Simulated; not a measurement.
**Au-Ti-Ti-Au stack of (111) layers: phonon-mediated transition temperature**

Aim: the phonon-mediated transition temperature of Au-Ti-Ti-Au stack of (111) layers at ambient pressure, over a range of μ*. The cell shown first is a relaxed one, from steps not shown here.

Main program and level: unnamed code; DFT LDA, scalar-relativistic, plane waves, PAW; PAW set soft_1.

Report form: the programs' logs are mostly left out.

In doubt: the program doubts the meshes or the phonons of the coupling sums (steps 2, 3), which bears on λ, Tc and transport values.

**1. The cell after earlier relaxation steps**

The cell holds 4 atoms: 2 Au and 2 Ti. Cell: a = 2.917 Å, b = 2.917 Å, c = 38.118 Å, α = 90.0°, β = 90.0°, γ = 120.0°. Vacuum lies along c.

**2. Coupling and resistivity: q 3×3×1, k 9×9×1, scattering 12×12×1**

The run that gives the couplings also evaluates McMillan's and Allen and Dynes's formulas and, where asked, the Eliashberg equations, over a range of μ*.

File input.yaml:

```yaml
crystal:
  lattice:
    - [2.9172558984, 2.8815e-06, 0.0]
    - [-1.4586304446, 2.5264162766, 0.0]
    - [0.0, 0.0, 38.1180212893]
  atoms:
    - { symbol: Au, position: [0.0, 0.0, 0.1554389952] }
    - { symbol: Ti, position: [0.3333333333, 0.6666666667, 0.2107614419] }
    - { symbol: Ti, position: [0.6666666667, 0.3333333333, 0.2656276619] }
    - { symbol: Au, position: [0.0, 0.0, 0.3209501086] }
  periodic: [true, true, false]
kpoints:
  mp_grid: { grid: [9, 9, 1] }
hamiltonian:
  xc: lda
  pseudopotentials: { kind: paw, paw: { folder: soft_1 }, xc_functional: pbe }
scf:
  occupations: { method: methfessel_paxton, width: 0.2 }
output:
  eigenvalues: true
phonons:
  method: dfpt
  qmesh: [3, 3, 1]
  temperatures: { t_max: 1000, t_step: 50 }
  qpath:
    path:
      - [0.0, 0.0, 0.0]
      - [0.5, 0.0, 0.0]
      - [0.33333333, 0.33333333, 0.0]
      - [0.0, 0.0, 0.0]
    npoints: 10
  electrical_resistivity:
    mesh: [12, 12, 1]
    temperatures: [20.0, 50.0, 77.0, 100.0, 150.0, 200.0, 300.0, 400.0, 600.0, 800.0]
  superconductivity: { mesh: [12, 12, 1] }
```

Run with:

```sh
$ dft run input.yaml --threads 4 --pin off --max-ram 12288MiB --backend cpu --events-out ev --progress --plain --runs-dir out
```

It took 11 min on 4 threads of Arm Neoverse V1, shared host; peak memory 3.6 GiB.

This step gave:

- metallic on mesh: yes
- gap on the k-mesh: 0 eV
- zero point energy: 0.1110 eV/cell
- share of imaginary modes in the plain interpolation between solved wavevectors: 0
- highest frequency, solved or plainly interpolated: 342.8 cm⁻¹
- cell height: 38.12 Å
- sheet resistance 300K: 405.2 Ω/square, mean in the plane
- resistivity at 300 K: 154.4 μΩ cm, mean of the axes, of the whole cell with its vacuum
- coupling constant λ: 0.5475
- density of states at the Fermi level: 1.518 states/eV a spin and cell
- log mean phonon energy ħω_log: 10.23 meV
- transport coupling constant λ_tr: 0.5695, 0.5695, 0 (xx, yy, zz)
- Drude plasma energy: 2.178, 2.178, 0 eV (xx, yy, zz), of the whole cell with its vacuum
- second-moment phonon energy ħω₂: 17.52 meV

Transition temperatures:

```csv
μ*,McMillan Tc (K),Allen–Dynes Tc (K),isotropic Fermi-surface Tc (K),isotropic full bandwidth Tc (K),anisotropic Fermi-surface Tc (K),anisotropic full bandwidth Tc (K),anisotropic narrow window Tc (K)
0.08,2.56,2.64,2.19,2.23,2.32,2.37,2.35
0.1,2.02,2.08,1.65,1.67,1.78,1.8,1.79
0.12,1.54,1.58,1.21,1.22,1.32,1.34,1.33
0.13,1.33,1.36,1.02,1.03,1.13,1.15,1.14
0.14,1.13,1.16,0.858,0.858,0.962,0.973,0.964
0.16,0.789,0.807,0.584,0.584,0.677,0.686,0.68
0.2,0.313,0.319,0.233,0.236,0.303,0.311,0.308
```

**3. Coupling and resistivity: scattering mesh 24×24×1**

The next rung changes the scattering mesh, which samples the Fermi surface.

input.yaml: that of step 2 with these lines changed.

```diff
@@ -32,4 +32,4 @@
   electrical_resistivity:
-    mesh: [12, 12, 1]
+    mesh: [24, 24, 1]
     temperatures: [20.0, 50.0, 77.0, 100.0, 150.0, 200.0, 300.0, 400.0, 600.0, 800.0]
-  superconductivity: { mesh: [12, 12, 1] }
+  superconductivity: { mesh: [24, 24, 1] }
```

The job ended after 12 min (4 threads; peak memory 3.6 GiB).

Numbers from this step:

| Item | Value |
| --- | --- |
| sheet resistance 300K | 472.5 Ω/square, mean in the plane |
| resistivity at 300 K | 180.1 μΩ cm, mean of the axes, of the whole cell with its vacuum |
| coupling constant λ | 0.5784 |
| density of states at the Fermi level | 1.496 states/eV a spin and cell |
| log mean phonon energy ħω_log | 9.988 meV |
| transport coupling constant λ_tr | 0.584, 0.584, 0 (xx, yy, zz) |
| Drude plasma energy | 1.961, 1.961, 0 eV (xx, yy, zz), of the whole cell with its vacuum |
| second-moment phonon energy ħω₂ | 17.73 meV |

Transition temperatures:

```csv
μ*,McMillan Tc (K),Allen–Dynes Tc (K),isotropic Fermi-surface Tc (K),isotropic full bandwidth Tc (K),anisotropic Fermi-surface Tc (K),anisotropic full bandwidth Tc (K),anisotropic narrow window Tc (K)
0.08,2.93,3.04,2.54,2.55,2.75,2.74,2.73
0.1,2.37,2.44,1.95,1.95,2.14,2.13,2.12
0.12,1.86,1.91,1.45,1.45,1.63,1.62,1.62
0.13,1.62,1.67,1.24,1.24,1.41,1.4,1.4
0.14,1.41,1.45,1.05,1.05,1.21,1.21,1.21
0.16,1.02,1.05,0.739,0.734,0.88,0.879,0.88
0.2,0.458,0.467,0.32,0.32,0.423,0.429,0.432
```

For the log mean phonon energy ħω_log, step 2 gave 10.2 meV; this run, with scattering mesh 24×24×1, gives 9.99 meV (-2 %).

**4. Coupling and resistivity: q 3×3×1, k 12×12×1, scattering 18×18×1**

The next rung changes the k mesh of the density and its response; the scattering mesh, which samples the Fermi surface.

input.yaml: that of step 3 with these lines changed.

```diff
@@ -12,3 +12,3 @@
 kpoints:
-  mp_grid: { grid: [9, 9, 1] }
+  mp_grid: { grid: [12, 12, 1] }
 hamiltonian:
@@ -32,4 +32,4 @@
   electrical_resistivity:
-    mesh: [24, 24, 1]
+    mesh: [18, 18, 1]
     temperatures: [20.0, 50.0, 77.0, 100.0, 150.0, 200.0, 300.0, 400.0, 600.0, 800.0]
-  superconductivity: { mesh: [24, 24, 1] }
+  superconductivity: { mesh: [18, 18, 1] }
```

It took 18 min on 4 threads; peak memory 3.6 GiB.

This step gave:

* zero point energy: 0.1097 eV/cell
* highest frequency, solved or plainly interpolated: 331.1 cm⁻¹
* sheet resistance 300K: 450.8 Ω/square, mean in the plane
* resistivity at 300 K: 171.8 μΩ cm, mean of the axes, of the whole cell with its vacuum
* coupling constant λ: 0.5369
* density of states at the Fermi level: 1.355 states/eV a spin and cell
* log mean phonon energy ħω_log: 10.07 meV
* transport coupling constant λ_tr: 0.5244, 0.5244, 0 (xx, yy, zz)
* Drude plasma energy: 1.975, 1.975, 0 eV (xx, yy, zz), of the whole cell with its vacuum
* second-moment phonon energy ħω₂: 18.13 meV

Transition temperatures:

```csv
μ*,McMillan Tc (K),Allen–Dynes Tc (K),isotropic Fermi-surface Tc (K),isotropic full bandwidth Tc (K),anisotropic Fermi-surface Tc (K),anisotropic full bandwidth Tc (K),anisotropic narrow window Tc (K)
0.08,2.37,2.45,1.99,2.03,2.21,2.21,2.2
0.1,1.86,1.91,1.47,1.49,1.68,1.69,1.67
0.12,1.4,1.44,1.06,1.07,1.25,1.26,1.25
0.13,1.2,1.23,0.883,0.896,1.07,1.08,1.07
0.14,1.02,1.04,0.731,0.744,0.909,0.928,0.916
0.16,0.698,0.713,0.484,0.5,0.642,0.67,0.659
0.2,0.263,0.268,0.181,0.199,0.296,0.332,0.324
```

The Eliashberg function α²F has structure finer than the step of the table below, so its rows give means over 1 meV, whole bins alone (the curve runs from 0.163 to 41.6 meV). Peaks (meV: height): α²F 8.0: 0.256, 16.5: 0.130, 24.3: 0.518, 28.2: 0.351, 39.0: 0.227; α²F tr 8.0: 0.225, 9.0: 0.157, 23.3: 0.365, 24.3: 0.344, 28.5: 0.278, 39.0: 0.205.

Eliashberg function α²F against phonon energy; means over each step:

```csv
phonon energy (meV),α²F,α²F tr
1,0.0120,0.00595
2,0.0242,0.0205
3,0.0282,0.0296
4,0.0444,0.0609
5,0.0940,0.120
6,0.124,0.137
7,0.148,0.178
8,0.215,0.197
9,0.0983,0.101
10,0.0172,0.0225
11,0.0186,0.0200
12,0.0497,0.0577
13,0.0494,0.0611
14,0.0295,0.0481
15,0.0268,0.0349
16,0.0726,0.0511
17,0.0868,0.0626
18,0.0734,0.0666
19,0.0772,0.0752
20,0.0586,0.0584
21,0.0471,0.0426
22,0.0802,0.0691
23,0.251,0.253
24,0.423,0.302
25,0.132,0.121
26,0.0744,0.0707
27,0.0932,0.0780
28,0.226,0.176
29,0.202,0.178
30,0.124,0.113
31,0.114,0.0975
32,0.0955,0.0664
33,0.0832,0.0639
34,0.0771,0.0884
35,0.0637,0.0779
36,0.0757,0.0756
37,0.0827,0.0655
38,0.0721,0.0469
39,0.149,0.135
40,0.0337,0.0274
41,0.0255,0.0157
```

The Eliashberg function α²F has structure finer than the step of the table below, so its rows give means over 1 meV, whole bins alone (the curve runs from 0.163 to 41.6 meV). Peaks (meV: height): α²F 8.0: 0.256, 16.5: 0.130, 24.3: 0.518, 28.2: 0.351, 39.0: 0.227; Au 8.0: 0.245, 9.0: 0.145, 12.2: 0.0562, 24.0: 0.039; Ti 16.5: 0.114, 24.3: 0.479, 28.2: 0.341, 39.0: 0.225.

The Eliashberg function α²F by phonon energy; means over each step:

```csv
phonon energy (meV),α²F,Au,Ti
1,0.0120,0.00973,0.00230
2,0.0242,0.0198,0.00443
3,0.0282,0.0236,0.00463
4,0.0444,0.0386,0.00586
5,0.0940,0.0839,0.0101
6,0.124,0.113,0.0107
7,0.148,0.139,0.00907
8,0.215,0.206,0.00859
9,0.0983,0.0961,0.00220
10,0.0172,0.0165,7.4e-4
11,0.0186,0.0177,9.4e-4
12,0.0497,0.0469,0.00278
13,0.0494,0.0341,0.0153
14,0.0295,0.00743,0.0221
15,0.0268,0.00380,0.0230
16,0.0726,0.00912,0.0635
17,0.0868,0.0107,0.0761
18,0.0734,0.00893,0.0645
19,0.0772,0.00901,0.0681
20,0.0586,0.00627,0.0523
21,0.0471,0.00410,0.0430
22,0.0802,0.00561,0.0746
23,0.251,0.0220,0.229
24,0.423,0.0360,0.387
25,0.132,0.00831,0.123
26,0.0744,0.00344,0.0710
27,0.0932,0.00344,0.0897
28,0.226,0.00672,0.219
29,0.202,0.00530,0.197
30,0.124,0.00262,0.121
31,0.114,0.00242,0.112
32,0.0955,0.00190,0.0936
33,0.0832,0.00151,0.0817
34,0.0771,0.00132,0.0758
35,0.0637,0.00115,0.0626
36,0.0757,0.00119,0.0745
37,0.0827,0.00104,0.0817
38,0.0721,7.2e-4,0.0714
39,0.149,0.00130,0.148
40,0.0337,4.6e-4,0.0333
41,0.0255,4.2e-4,0.0251
```

Anisotropic full-bandwidth solution, weighted at the Fermi level. Gaps:

```csv
mu*,T (K),mean gap (meV),5 % (meV),95 % (meV),mean Z
0.1,0.421,0.245,0.191,0.334,1.57
0.1,0.843,0.232,0.181,0.318,1.57
0.1,1.26,0.186,0.143,0.257,1.57
0.1,1.52,0.125,0.0955,0.174,1.57
0.13,0.271,0.153,0.115,0.218,1.57
0.13,0.542,0.145,0.108,0.208,1.57
0.13,0.813,0.115,0.0845,0.167,1.57
0.13,0.976,0.0769,0.056,0.112,1.57
0.16,0.167,0.0911,0.0648,0.138,1.57
0.16,0.335,0.0856,0.0604,0.13,1.57
0.16,0.502,0.0675,0.0468,0.104,1.57
0.16,0.603,0.0449,0.0308,0.0699,1.57
```

The dTc/da2F by phonon energy:

```csv
phonon energy (meV),dTc/da2F (K/meV)
1,-
2,4.55
3,3.78
4,3.23
5,2.82
6,2.50
7,2.24
8,2.04
9,1.87
10,1.71
11,1.59
12,1.48
13,1.38
14,1.29
15,1.22
16,1.15
17,1.09
18,1.03
19,0.975
20,0.928
21,0.884
22,0.844
23,0.808
24,0.773
25,0.741
26,0.712
27,0.684
28,0.659
29,0.635
30,0.612
31,0.591
32,0.570
33,0.551
34,0.533
35,0.517
36,0.501
37,0.485
38,0.471
39,0.457
40,0.443
41,0.431
```

Share of the Fermi-level states against lambda of a state:

```csv
lambda of a state,share of the Fermi-level states
0.368,0.0027
0.385,0
0.402,0.023
0.419,0
0.436,0.129
0.454,0.105
0.471,0.085
0.488,0.0599
0.505,0.118
0.522,0
0.540,0.0419
0.557,0.0932
0.574,0
0.591,0.209
0.608,0
0.626,0.0158
0.643,0
0.660,0.0022
0.677,0
0.695,0
0.712,0
0.729,0.0969
0.746,0.0168
0.763,4.0e-4
```

**5. What came out**

| Item | Value |
| --- | --- |
| meshes | q 3×3×1, k 12×12×1, scattering 18×18×1 |
| coupling constant λ | 0.537 |
| log mean phonon energy ħω_log | 10.1 meV |
| Allen–Dynes Tc at μ* = 0.1 | 1.91 K |
| Allen–Dynes Tc at μ* = 0.13 | 1.23 K |
| anisotropic Eliashberg Tc at μ* = 0.1 | 1.69 K |
| anisotropic Eliashberg Tc at μ* = 0.13 | 1.08 K |

**Reading.** In the last run (LDA, q 3×3×1, k 12×12×1, scattering 18×18×1), with λ = 0.54 and ħω_log = 10.1 meV, Tc at μ* = 0.13 is 1.2 K by McMillan's formula, 1.2 K by Allen and Dynes's and 1.1 K by the anisotropic Eliashberg equations. Raising μ* from 0.10 to 0.16 lowers the Allen–Dynes value from 1.9 to 0.71 K. The mean gap at a quarter of Tc gives 2Δ/k_B Tc = 3.29, against 3.53 in weak-coupling theory. The gap spreads from 0.12 to 0.22 meV over nine tenths of the Fermi surface. By the run's own test λ is not converged in the fine mesh: it moves by 14 % between the two finest, and by up to 596 % in the other runs. The run's transport test calls it not converged in the mesh; ρ(300 K) moves by 5 % in the component that moves most. In 2 of the runs shown the interpolated phonons dip below zero somewhere, which the program warns of. Over the runs, λ takes the values 0.547, 0.578 and 0.537, in the order shown. No spin–orbit coupling, which matters for Au. The structure is a hand-built model. μ* is a typed number, phonons are harmonic, and spin fluctuations are left out; at μ* = 0.13 McMillan's formula turns 1 % in λ into about 4.4 % in Tc.

[Logs are printed without paths, hosts, clocks, repeated set-up lines and the standing remarks that a program may print on its own settings, such as how far it seeks lower states.]

[Hosts, paths, dates, database ids (printed as entryN), source tags and the programs' standing remarks are cut or masked in the printed files.]
